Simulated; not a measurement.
# A low-energy model for MoBr2 (1T sheet): bands, U and J

Aim: U, U′ and J for the Mo t2g shell of MoBr2 (1T sheet).

Program: an electronic-structure code. Level of theory: non-magnetic PBEsol, then constrained RPA, plane waves, PAW. Results are calculated unless marked as measured.

### 1. The starting structure

The cell holds 3 atoms: 1 Mo and 2 Br. Cell: a = 3.298 Å, b = 3.298 Å, c = 30.253 Å, α = 90.0°, β = 90.0°, γ = 120.0°. Vacuum lies along c.

The structure was relaxed with PBEsol. The structure was generated from a model, not taken from a measurement. The runs that relaxed it are not among those shown. The program's search for lower electronic states was switched off, so nothing shows that the state found is the lowest. The default PAW set here is soft_2. Its files were made with PBE. The Coulomb interaction is cut off across the vacuum.

### 2. PBEsol bands and orbital weights

This step: DFT, PBEsol, plane waves, PAW.

File input.yaml:

```yaml
crystal:
  lattice:
    - [0.0, 2.3323613, 2.3323613]
    - [2.3323613, -2.3323613, 0.0]
    - [17.46662, 17.46662, -17.46662]
  atoms:
    - { symbol: Mo, position: [0.0, 0.0, 0.3177617107] }
    - { symbol: Br, position: [0.3333333333, 0.6666666667, 0.3760534113] }
    - { symbol: Br, position: [0.6666666667, 0.3333333333, 0.2594700101] }
  periodic: [true, true, false]
kpoints:
  mp_grid: { grid: [9, 9, 1] }
  band_path:
    path:
      - [0.0, 0.0, 0.0]
      - [0.5, 0.0, 0.0]
      - [0.33333333, 0.33333333, 0.0]
      - [0.0, 0.0, 0.0]
    npoints: 10
hamiltonian:
  xc: pbesol
scf:
  occupations: { method: gaussian, width: 0.08 }
  n_extra_bands: 19
  max_iter: 150
  lower_state_search: "off"
output:
  eigenvalues: true
  forces: true
  stress: true
  fatbands: true
  write_density: true
  write_potential: true
  elf: true
  volumetric_format: npy
```

Run with:

```sh
> dft run input.yaml --threads 8 --pin off --max-ram 14745MiB --backend cpu --events-out ev --progress --plain --runs-dir out
```

Numbers of over 12 decimals in the logs are rounded to 6 here.

The program printed:

```text
scf.n_extra_bands = 19 over 14 filled bands (N_el = 28.0): the run solves 33 bands
Engine: dft, aarch64-unknown-linux-gnu
Pseudopotentials: kind: paw
Pseudopotential: Mo, paw, valence charge 14, recommended cutoff 420 eV (normal), Mo.paw
Pseudopotential: Br, paw, valence charge 7, recommended cutoff 420 eV (normal), Br.paw
Functional definition: PBEsol
  exchange = pbesol_x
  correlation = pbesol_c
Crystal: 3 atoms, lattice volume = 285.050 Å³
Basis set: ecut = 420 eV, 5693 PW (Γ), exchange–correlation on 48×48×432 points (8 copies of the dense FFT grid, shifted against one another)
Bands: 33, of which v1, the nominal top of the filled ones, is band 14 counted from 1 (13 counted from 0)
Symmetry: 12 space group operations
Space group: P-3m1 (ITA 164), of the structure as read, at distance tolerance 6.6e-5 Å
k-points: 12 of 81
Non-local potential: Mo, projectors of the file, l = 0: 3, l = 1: 2, l = 2: 2, l = 3: 1
Non-local potential: Br, projectors of the file, l = 0: 2, l = 1: 2, l = 2: 2
PAW form: soft (Blöchl's): semilocal exchange-correlation on the pseudo side does not see the compensation charge
PAW frozen core: Mo, regenerated for the run's functional, and the local potential with it (the file was generated under x = pbe(κ = 0.804, μ = 0.219515), c = pbe(β = 0.066725))
PAW frozen core: Br, regenerated for the run's functional, and the local potential with it (the file was generated under x = pbe(κ = 0.804, μ = 0.219515), c = pbe(β = 0.066725))
PAW one-centre angular grid: Mo, 590 points (default); XC on 64 Gauss nodes
PAW one-centre angular grid: Br, 110 points (default); XC on 64 Gauss nodes
Initial density: superposition of atomic densities (neutral atoms: chi_scale 0, normalization atom), corrected by the library's trained network
Initial wavefunctions: pseudopotential atomic-orbital guess
Functional: x = pbesol(κ = 0.804, μ = 0.123457), c = pbesol(β = 0.046)
SCF iter   1: F=—  HF=-10370.856199 eV  |F-HF|=—  |Δ(HF+E_count)|=         —  Δρ=2.59e-3  dr2=5.07e-2  ethr=1.77e-3  ⟨swp⟩=12.7  Hψ=3522  notcnv=0  defer=98
preconditioner: auto → LDOS  [metal: Δε(μ)=0.034 eV  Ē_g=13.930 eV  σ=0.080 eV  W_gap=0.23  n_scr=16 (ndim 8)  ℏωp=9.8 eV  f_vac=0.749  D(μ)=3.00/eV (n_scr^D=12)  β→1.0]
SCF iter   2: F=—  HF=-10370.850353 eV  |F-HF|=—  |Δ(HF+E_count)|=   5.85e-3  Δρ=1.72e-3  dr2=5.89e-3  ethr=1.81e-4  ⟨swp⟩=3.5  Hψ=806  notcnv=0  defer=153
SCF iter   3: F=—  HF=-10370.849523 eV  |F-HF|=—  |Δ(HF+E_count)|=   8.30e-4  Δρ=7.34e-4  dr2=2.00e-3  ethr=2.10e-5  ⟨swp⟩=3.0  Hψ=577  notcnv=0  defer=153
SCF iter   4: F=—  HF=-10370.849028 eV  |F-HF|=—  |Δ(HF+E_count)|=   4.95e-4  Δρ=1.61e-4  dr2=1.22e-4  ethr=7.14e-6  ⟨swp⟩=2.8  Hψ=456  notcnv=0  defer=153
SCF iter   5: F=—  HF=-10370.849018 eV  |F-HF|=—  |Δ(HF+E_count)|=   1.02e-5  Δρ=4.34e-5  dr2=2.06e-5  ethr=4.35e-7  ⟨swp⟩=2.8  Hψ=458  notcnv=0  defer=153
SCF iter   6: F=—  HF=-10370.849006 eV  |F-HF|=—  |Δ(HF+E_count)|=   1.16e-5  Δρ=1.35e-5  dr2=7.21e-7  ethr=7.35e-8  ⟨swp⟩=3.1  Hψ=492  notcnv=0  defer=153
iter 7 met the thresholds in force, and the SCF goes on: an eigenvalue changes by 12.66 meV, over its tolerance of 10.00 meV (output.eigenvalues, Limitations)
SCF iter   7: F=-10370.849007 eV  HF=-10370.849007 eV  |F-HF|=1.60e-7  |Δ(HF+E_count)|=   6.80e-7  Δρ=3.63e-6  dr2=4.58e-8  ethr=3.57e-10  ⟨swp⟩=33.3  Hψ=5533  notcnv=0
SCF iter   8: F=-10370.849007 eV  HF=-10370.849007 eV  |F-HF|=9.69e-9  |Δ(HF+E_count)|=   1.74e-7  Δρ=8.52e-7  dr2=1.63e-9  ethr=1.64e-10  ⟨swp⟩=18.1  Hψ=3175  notcnv=0
SCF 1 converged in 8 iterations: F = -10370.849007 eV  dr2 = 1.63e-9
  greatest PAW one-centre occupation: 0.999 electrons in one spin orbital (limit 2), on the Mo atom at site 0 (counted from 0), in its partial waves of l = 0
NSCF: frozen V_eff on 31 k-points
SCF converged after 8 iterations
an eigenvalue changed by more than its tolerance at an iteration that met the thresholds in force, so the SCF went on 1 time: the last check found none over its tolerance
Free energy (F): -10370.849007 eV
Harris-Foulkes:  -10370.849007 eV  (|F-HF|=9.69e-9)
Internal energy: -10370.838690 eV  (E = F + TS)
E sigma→0 (E₀):  -10370.843848 eV
Entropy (-TS):   -0.010317 eV (-3.439 meV/atom)
Fermi energy:    -3.679346 eV
--- Per-component energies (eV) ---
  E_band       = -580.103368
  E_kinetic    = 710.545811
  E_local      = -46727.601164  (includes V_loc(G=0)·N_el)
  E_nonlocal   = 288.024754
  E_hartree    = 22877.067929
  E_xc         = -705.238180
  E_vxc        = -436.003060  (∫ρ·V_xc dr)
  E_paw        = -7550.387050  (= ΣΔE_a)
  E_vpaw       = -169.204810  (= ΣTr[D̂ρ^β])
  E_aug_tail   = 0.000025  (compensation charges beyond the density's cutoff)
  E_ewald      = 20736.355345
  E_core_change = 0.393840  (= ΣΔE_core)
  E_smearing   = -0.010317  (= −TS)
  E_closure    = -0.000000  (closes the sum)
  Σ components = -10370.849007   (vs F -10370.849007, Δ=0.00e0)
--- Forces (eV/Å), atoms counted from 1 ---
  atom   1  Mo    -0.00000000     0.00000000     0.00000000
  atom   2  Br    -0.00812742    -0.00812742     0.00812742
  atom   3  Br     0.00812742     0.00812742    -0.00812742
  max |Σ_I F_I| component: 0.00e0 eV/Å
--- 2D stress c σ (N/m, compression-positive) ---
       -0.120180       0.060090      -0.060090
        0.060090      -0.120180      -0.060090
       -0.060090      -0.060090      -0.120180
  P = ½ c Tr σ = -0.1803 N/m
--- Band table (eV; the first three rows and the last of 12) ---
  k-point 0: bands = [... 10 lower, -6.1629, -6.1629, -5.7611, -4.6580, -4.6580, -2.5286, -2.5286, -1.0907 (-1.0909°), ... 15 higher]
  k-point 1: bands = [... 10 lower, -7.2746, -6.5219, -5.5829, -4.5831, -4.3193, -2.8813, -2.5204, -0.6400 (-0.6405°), ... 15 higher]
  k-point 2: bands = [... 10 lower, -8.0819, -6.9995, -5.7099, -4.3698, -3.7809, -2.8947, -2.4252, 0.1514 (0.1506°), ... 15 higher]
  k-point 11: bands = [... 10 lower, -9.2002, -9.2002, -4.1458, -4.1458, -3.2872, -2.0263, -2.0263, 1.1760, ... 15 higher]
  ° read free of the cell's end (the report's vacuum.weakly_bound_levels)
  °? not known for the slab's own: over its row's bound_up_to_ev there, or no deeper under its free states than its continued_xc_part_ev in size
```

Elapsed: 4.3 s, on 8 threads of Arm Neoverse V2, shared host; peak memory 0.77 GiB.

In the SCF lines HF is the Harris–Foulkes energy and dr2 the Hartree energy of the density residual, in eV; the loop may stop once dr2 is under the threshold and the program's other checks hold. Hψ counts applications of the Hamiltonian.

Electronic bands along the path, in eV, zero at the Fermi level:

```csv
point,band 11,band 12,band 13,band 14,band 15,band 16,band 17,band 18
Γ,-2.48,-2.48,-2.08,-0.98,-0.98,1.15,1.15,2.59
halfway,-4.47,-3.40,-2.13,-0.56,0.04,0.90,1.29,4.03
M,-4.96,-3.69,-2.77,0.86,1.01,1.48,2.32,3.41
halfway,-5.22,-4.95,-1.72,0.44,0.75,1.15,2.21,4.66
K,-5.52,-5.52,-0.47,-0.47,0.39,1.65,1.65,4.86
halfway,-4.56,-4.15,-1.43,-1.12,0.44,0.87,1.44,4.40
Γ,-2.48,-2.48,-2.08,-0.98,-0.98,1.15,1.15,2.59
```

Of the projections kept (Mo 4d, Br 4p), the largest for each band there; the rest of the weight can lie on other orbitals:

```csv
point,band 11,band 12,band 13,band 14,band 15,band 16,band 17,band 18
Γ,Br 4p 0.99,Br 4p 0.99,Mo 4d 0.77,Mo 4d 0.97,Mo 4d 0.97,Mo 4d 0.56,Mo 4d 0.56,Br 4p 0.07
M,Br 4p 0.65,Br 4p 0.98,Mo 4d 0.88,Mo 4d 0.77,Mo 4d 0.99,Mo 4d 0.64,Mo 4d 0.58,Br 4p 0.01
K,Br 4p 0.75,Br 4p 0.75,Mo 4d 0.79,Mo 4d 0.79,Mo 4d 0.86,Mo 4d 0.63,Mo 4d 0.63,Br 4p 0.08
Γ,Br 4p 0.99,Br 4p 0.99,Mo 4d 0.77,Mo 4d 0.97,Mo 4d 0.97,Mo 4d 0.56,Mo 4d 0.56,Br 4p 0.07
```

ELF in the ca plane at fractional y = 0.333, with atoms of Br within 0.2 Å of it. It is the smooth field of the valence electrons, not physical close to the nuclei.

Ten even steps from '0' (0.00) to '9' (0.89), each cell a mean:
```
00000000000000136899986222224554210000000000
00000000000000258994478422211111000000000000
00000000000000268970048522100000000000000000
00000000000000258981168422110000000000000000
00000000000000147998797322223332100000000000
00000000000000024688874222236776420000000000
00000000000000000123332242148998631000000000
00000000000000000011112342158998741000000000
00000000000000002456652232147887531000000000
```
Columns run along c (16.0 Å, from fractional 0.02 to 0.55 of the cell), rows up along a (3.3 Å). Atoms in or near the plane, at fractional coordinates: Br at (0.26, 0.67).

Valence density in the ca plane at fractional y = 0.333, with atoms of Br within 0.2 Å of it. It is the smooth field of the valence electrons, not physical close to the nuclei.

Values in units of 1e-1 e/Å³, 5 rows by 16 columns, each cell a mean:
```
0.0 0.0 0.0 0.0 0.0 0.3 5.2 9.2 3.7 2.1 1.8 0.9 0.1 0.0 0.0 0.0
0.0 0.0 0.0 0.0 0.0 0.5 7.6 6.7 4.5 1.3 0.8 0.4 0.1 0.0 0.0 0.0
0.0 0.0 0.0 0.0 0.0 0.3 5.4 9.3 3.7 2.0 1.8 1.0 0.1 0.0 0.0 0.0
0.0 0.0 0.0 0.0 0.0 0.1 1.1 2.7 4.1 4.5 5.2 2.7 0.2 0.0 0.0 0.0
0.0 0.0 0.0 0.0 0.0 0.1 1.0 2.5 4.4 4.8 5.2 2.7 0.2 0.0 0.0 0.0
```
Columns run along c (16.0 Å, from fractional 0.02 to 0.55 of the cell), rows up along a (3.3 Å). Atoms in or near the plane, at fractional coordinates: Br at (0.26, 0.67).

### 3. Constrained RPA: Mo t2g, bands v2 to c1, 6×6×1 mesh, medium accuracy

Constrained RPA screens the interaction with every transition except those inside the target bands, which a later many-body model would treat itself.

This step: constrained RPA on PBEsol, plane waves, PAW.

input.yaml, the sections that differ from step 2:

```yaml
kpoints:
  mp_grid: { grid: [9, 9, 1] }
output:
  crpa:
    kmesh: [6, 6, 1]
    target_bands: [v2, c1]
    projections: [{ species: Mo, l: d, shell: 4, orbitals: [dxz, dyz, dxy] }]
  local_orbitals:
    kmesh: [12, 12, 1]
    orbitals: [{ species: Mo, l: d, shell: 4, orbitals: [dxz, dyz, dxy] }]
    window: { bands: [v2, c1] }
    seedname: lo
# crystal, hamiltonian, scf: as in step 2
```

The program printed:

```text
[...]
Crystal: 3 atoms, lattice volume = 285.050 Å³
Basis set: ecut = 420 eV, 5693 PW (Γ)
Bands: 33, of which v1, the nominal top of the filled ones, is band 14 counted from 1 (13 counted from 0)
Symmetry: 12 space group operations
[...]
k-points: 12 of 81
[...]
SCF iter   1: F=—  HF=-10370.856278 eV  |F-HF|=—  |Δ(HF+E_count)|=         —  Δρ=2.59e-3  dr2=5.07e-2  ethr=1.77e-3  ⟨swp⟩=12.7  Hψ=3522  notcnv=0  defer=98
[...]
SCF iter   7: F=-10370.849033 eV  HF=-10370.849033 eV  |F-HF|=1.18e-7  |Δ(HF+E_count)|=   7.62e-7  Δρ=3.62e-6  dr2=4.71e-8  ethr=3.57e-10  ⟨swp⟩=21.1  Hψ=3729  notcnv=0
SCF 1 converged in 7 iterations: F = -10370.849033 eV  dr2 = 4.71e-8
[...]
NSCF: frozen V_eff on 22 k-points
[...]
cRPA screening: q 1/36
cRPA screening: q 2/36
cRPA screening: q 8/36 (q-point 3)
cRPA screening: q 14/36 (q-point 4)
cRPA screening: q 17/36 (q-point 8)
cRPA screening: q 23/36 (q-point 9)
cRPA screening: q 35/36 (q-point 15)
SCF converged after 7 iterations
Free energy (F): -10370.849033 eV
[...]
Internal energy: -10370.838715 eV  (E = F + TS)
E sigma→0 (E₀):  -10370.843874 eV
Entropy (-TS):   -0.010318 eV (-3.439 meV/atom)
Fermi energy:    -3.679534 eV
[...]
--- Band table (eV; the first three rows and the last of 12) ---
  k-point 0: bands = [... 10 lower, -6.1630, -6.1630, -5.7613, -4.6582, -4.6582, -2.5287, -2.5287, -1.0909, ... 15 higher]
  k-point 1: bands = [... 10 lower, -7.2747, -6.5220, -5.5831, -4.5832, -4.3195, -2.8815, -2.5205, -0.6403, ... 15 higher]
  k-point 2: bands = [... 10 lower, -8.0820, -6.9997, -5.7101, -4.3700, -3.7811, -2.8949, -2.4253, 0.1510, ... 15 higher]
  k-point 11: bands = [... 10 lower, -9.2003, -9.2003, -4.1460, -4.1460, -3.2874, -2.0265, -2.0265, 1.1759, ... 15 higher]
  the weakly bound empty levels are not read free of the cell's end (no_gap_told)
--- cRPA (band scheme, projected local orbitals): target bands 13..15 (1-based), 3 Wannier function(s), 6×6×1 mesh, 30 bands' worth read of 35 solved, ecut_chi 136.0 eV, v(q+G=0) probe_charge, pair densities all_electron ---
  χ-basis size per q: N_G = 1015..1053
  window electrons = 4.0000, filled by tetrahedron_uncorrected; constrained ε̄⁻¹(q = 0, 0) head = 0.559434; min gauge Gram eig = 0.4431
  Kanamori averages over each shell's own Wannier functions (sites counted from 0, functions from 1):
    Site 0, 4D, 3 of 5 d orbitals (Wannier functions 1, 2, 3; wannier90's mr 2, 3, 5):
      screened: U = 2.3684 eV, U' = 1.8680 eV, J = 0.2284 eV
      screened, to within: U = 4.6e-3 eV, U' = 4.6e-3 eV, J = 4.1e-4 eV
      bare: V = 9.9252 eV, V' = 9.1778 eV, J = 0.3473 eV
  Hermiticity witness max|P − P†| over intra, direct and exchange elements: 9.77e-15 eV (screened), 3.62e-17 eV (bare)
  Reality witness max|Im| over intra, direct and exchange elements: 1.49e-16 eV (screened), 7.83e-17 eV (bare)
```

The job ended after 35 s (8 threads; peak memory 2.5 GiB).

This step gave:

* U: 2.368 eV
* U prime (inter-orbital): 1.868 eV
* J: 0.2284 eV
* bare V: 9.925 eV
* bare J: 0.3473 eV
* stated bound on U: 0.004575 eV
* U over bare V: 0.2386
* electrons in the window: 4.000
* head of the constrained inverse dielectric matrix: 0.5594
* least eigenvalue of the projection's overlap: 0.4431
* target functions: 3
* bands in the sums: 30
* r.m.s. miss of the model bands: 0.005017 eV
* width of the target bands: 3.786 eV
* weight of the projected orbitals in the window: 0.8228

On the Mo t2g shell, screening brings the on-site interaction from 9.9 eV down to U = 2.37 eV.

Kanamori averages over each shell's functions. Crpa shells, by row:

```csv
site,element,shell,orbitals,U (eV),U' (eV),J (eV),bare V (eV),bare V' (eV),bare J (eV),bound on U (eV)
1,Mo,4D,3,2.368,1.868,0.2284,9.925,9.178,0.3473,0.004575
```

Density-density elements U_iijj, eV. U matrix, by row:

```csv
orbital,Mo1 dxz,Mo1 dyz,Mo1 dxy
Mo1 dxz,2.368,1.868,1.868
Mo1 dyz,1.868,2.368,1.868
Mo1 dxy,1.868,1.868,2.368
```

Exchange elements U_ijji, eV. J matrix, by row:

```csv
orbital,Mo1 dxz,Mo1 dyz,Mo1 dxy
Mo1 dxz,-,0.228,0.228
Mo1 dyz,0.228,-,0.228
Mo1 dxy,0.228,0.228,-
```

Projected local orbitals of the target window. Electronic bands along the path, in eV, zero at the Fermi level; # counts the bands kept:

```csv
point,#1,#2,#3
Γ,-2.08,-0.98,-0.98
halfway,-2.13,-0.56,0.04
M,-2.77,0.86,1.01
halfway,-1.72,0.44,0.75
K,-0.47,-0.47,0.39
halfway,-1.43,-1.12,0.44
Γ,-2.08,-0.98,-0.98
```

The same for Kohn-Sham, solved directly:

```csv
point,#1,#2,#3
Γ,-2.08,-0.98,-0.98
M,-2.77,0.86,1.01
K,-0.47,-0.47,0.39
Γ,-2.08,-0.98,-0.98
```

The first set of electronic bands as a text plot (rows in eV):

```
    0.9 |                 ******
    0.8 |               ****   *****         **
    0.6 |             **          * **     **  *****
    0.5 |               **         *  *****         **
    0.3 |           **              *
    0.1 |             **
    0.0 |         **                 *                ***
   -0.2 |       **                    **
   -0.3 |           **                  *                **
   -0.5 |     **  **                     ****
   -0.6 |   **                          *    **            **
   -0.8 |     ****                         **                ***
   -1.0 |*****                        **     *****    ***********
   -1.1 |                            *         *******
   -1.3 |
   -1.4 |                           *               **
   -1.6 |                                             ***
   -1.7 |                          *                     **
   -1.9 |   ******                *                        **
   -2.1 |***      **                                         ****
   -2.2 |                       **
   -2.4 |           **
   -2.5 |             **       *
   -2.7 |               *******
         Γ                   M           K                      Γ
```

Onsite levels, by row:

```csv
orbital,level less Fermi level (eV)
Mo1 dxz,-0.563
Mo1 dyz,-0.563
Mo1 dxy,-0.563
```

Largest distinct elements between sites. Hoppings, by row:

```csv
from,to,cell,distance (Å),t (eV)
Mo1 dxy,Mo1 dxy,0 1 0,3.298,-0.6991
Mo1 dxz,Mo1 dxz,0 -1 0,3.298,0.1589
Mo1 dyz,Mo1 dxy,-1 -1 0,3.298,0.0953
Mo1 dyz,Mo1 dxy,0 -1 0,3.298,0.0563
Mo1 dxz,Mo1 dxz,3 3 0,9.895,-0.0292
Mo1 dxy,Mo1 dxz,-1 1 0,5.713,-0.0261
Mo1 dxz,Mo1 dyz,0 2 0,6.597,-0.0159
Mo1 dyz,Mo1 dyz,4 0 0,13.19,-0.0156
Mo1 dyz,Mo1 dyz,-3 -2 0,8.727,-0.0125
Mo1 dyz,Mo1 dyz,0 2 0,6.597,0.0118
Mo1 dxy,Mo1 dxz,2 3 0,8.727,0.0111
Mo1 dxy,Mo1 dxy,4 2 0,11.43,-0.0109
```

[end of part 1 of 2]

[Paths, hosts, dates, memory and timing lines, banners, echoed tables and standing remarks are left out of the program output.]

[Logs are printed without paths, hosts, clocks, repeated set-up lines and the standing remarks that a program may print on its own settings, such as how far it seeks lower states.]

[Runs of the session that timed out or met a known fault of the program may be left out.]

[Hosts, paths, dates, database ids (printed as entryN), source tags and the programs' standing remarks are cut or masked in the printed files.]
